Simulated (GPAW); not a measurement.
# WSi2As4 monolayer: dipole along the normal against field, fitted and tested on a withheld row

System: WSi2As4 monolayer, 4 As, 2 Si and 1 W in the cell. Cell as run: a = 3.614, b = 3.614, c = 28.000 Å, angles 90.0, 90.0, 120.0°, 7 atoms. From the study “WSi2As4 monolayer in an electric field”.

Method: GPAW, PAW setups; layer in a repeated cell with vacuum, relaxation of atoms and in-plane cell; induced dipole against applied field (GPAW 26.7.0). Settings shared by all rows: cutoff 400 eV. The levels nearest the Fermi level on the mesh lie 0.711 eV apart, so the slab is gapped there: the smearing puts the Fermi level inside the gap, and from either face the ionisation energy is the work function plus 0.35 eV. Both are Kohn-Sham levels on the mesh, and semilocal gaps are too small, so the affinity tends to come out too large and the ionisation energy too small. The layer's cell and atoms come from the relaxation; spin-orbit coupling and temperature are left out.

Results; the value marked ? is withheld:

```
field (V/Å)  dipole along the normal (e·Å)
       -0.2                        -0.1502
       -0.1                        -0.0751
      -0.05                        -0.0375
          0                         0.0007
       0.05                         0.0375
        0.1                              ?
        0.2                         0.1502
        0.3                         0.2253
```

**Question.** What dipole along the normal should the row at field = 0.1 V/Å hold? Fit a suitable law to the other rows.

**Law.** In a weak field the induced dipole is proportional to the field, so the points should lie on a straight line whose intercept is the permanent dipole. In symbols, p = c0 + c1 F, with dipole along the normal in e·Å.

**Fit.** Least squares on 7 rows: the means are 0.0285714 for F and 0.0215571 for the value; the sums about the means are Sxx = 0.179286 and Sxy = 0.134619. So c1 = Sxy/Sxx = 0.750861 and c0 = 0.0215571 − c1 × 0.0285714 = 1.0398e-4.

```
field (V/Å)  computed       fit  computed − fit
       -0.2   -0.1502  -0.15007        -0.00013
       -0.1   -0.0751  -0.07498        -0.00012
      -0.05   -0.0375  -0.03744        -0.00006
          0    0.0007   0.00010         0.00060
       0.05    0.0375   0.03765        -0.00015
        0.2    0.1502   0.15028        -0.00008
        0.3    0.2253   0.22536        -0.00006
```

The slope, 0.751 e Å²/V, is the response of the cell; times 14.40 eV Å it is a polarisability volume α of 10.8 Å³. Over the cell's area of 11.31 Å², 4πα/A = 12 Å, which in a slab model is d (1 − 1/ε).

**Prediction.** At field = 0.1 V/Å the law predicts 0.07519 e·Å. The computed value is 0.0751 e·Å, 0.00009 below the prediction (0.1 % of it). The row lies between fitted rows, so this is an interpolation. The miss is smaller than the rms residual of the fit, 0.00025.

Wall times in the study that this comes from, which may hold more runs than are used here (GPAW, whole script, PBE, Si2As4W, 7 atoms, k-mesh 9×9, cutoff 400 eV): 8 runs, 99 s to 7.5 min each, on 1 thread of Arm Neoverse V1, shared host.

[Logs are printed without paths, hosts, clocks, repeated set-up lines and the standing remarks that a program may print on its own settings, such as how far it seeks lower states.]

[Hosts, paths, dates, database ids (printed as entryN), source tags and the programs' standing remarks are cut or masked in the printed files.]
